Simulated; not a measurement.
## BaH2 (model cell, started as rutile), mode at Γ of 187.3i cm⁻¹, pattern of space group no. 31: energy from the parent against largest atomic shift, fitted and tested on a withheld row

System: BaH2 (model cell, started as rutile), mode at Γ of 187.3i cm⁻¹, pattern of space group no. 31, 2 Ba and 4 H in the cell. Cell as run: a = 5.768, b = 5.768, c = 4.349 Å, angles 90.0, 90.0, 90.0°, 6 atoms. From the study “BaH2 (model cell, started as rutile): a soft mode frozen in”.

Method: DFT PBEsol, scalar-relativistic, plane waves, PAW. Settings shared by all rows: cutoff 420 eV, 4×4×6 k-mesh. Each path keeps the symmetry of its pattern, so a lower phase may lie along a pattern not tried. The volume moved by more than a tenth on the k mesh of the start, so the energy gain is rough. Spin-orbit coupling is left out, which can matter for the heavy elements here. The starting cell was built on a prototype and not taken from a measurement, so the phase need not exist.

Computed values, one withheld:

```
largest atomic shift (Å)  energy from the parent (meV/atom)
                       0                              0.000
                    0.04                             -0.079
                    0.08                             -0.307
                    0.14                             -0.883
                    0.22                             -1.885
                    0.32                             -2.937
                    0.45                                  ?
                     0.6                              2.809
```

Q: What energy from the parent should the row at largest atomic shift = 0.45 Å hold? Fit a suitable law to the other rows.

**Law.** Measured from the parent, where it is zero, the energy is expanded in even powers of the amplitude, as for a mode whose two signs are alike. In symbols, E = c2 u² + c4 u⁴ + c6 u⁶, with energy from the parent in meV/atom.

**Fit.** Least squares on 6 rows gives c2 = -49.0473, c4 = 215.244 and c6 = -159.243.

```
largest atomic shift (Å)  computed      fit  computed − fit
                    0.04    -0.079  -0.0779         -0.0011
                    0.08    -0.307  -0.3051         -0.0019
                    0.14    -0.883  -0.8798         -0.0032
                    0.22    -1.885  -1.8877          0.0027
                    0.32    -2.937  -2.9364         -0.0006
                     0.6     2.809   2.8090          0.0000
```

The quadratic term is negative, so the parent is unstable along this mode; the fit's minimum lies at u = 0.366 Å, 3.09 meV/atom down.

**Prediction.** At largest atomic shift = 0.45 Å the law predicts -2.4280 meV/atom. The computed value is -2.540 meV/atom, 0.1120 below the prediction (4.6 % of it). The row lies between fitted rows, so this is an interpolation. The miss is 58 times the rms residual of the fit, 0.0019.

So the prediction fails: the law follows the fitted rows but not this one.

Wall times in the study that this comes from, which may hold more runs than are used here (PBEsol, BaH2, 6 atoms, cutoff 420 eV), all on 8 threads of Arm Neoverse V2, shared host:

| run | k-mesh | q-mesh | runs | wall time |
| --- | --- | --- | --- | --- |
| SCF | 4×4×4 | – | 1 | 1.1 s |
| cell relaxation | 4×4×6 | – | 3 | 1.4 to 5.2 s each |
| DFPT phonons and Raman tensors | 4×4×6 | 1×1×2 | 1 | 64 s |
| SCF | 4×4×6 | – | 9 | 1.2 to 1.4 s each |

[Logs are printed without paths, hosts, clocks, repeated set-up lines and the standing remarks that a program may print on its own settings, such as how far it seeks lower states.]

[Hosts, paths, dates, database ids (printed as entryN), source tags and the programs' standing remarks are cut or masked in the printed files.]
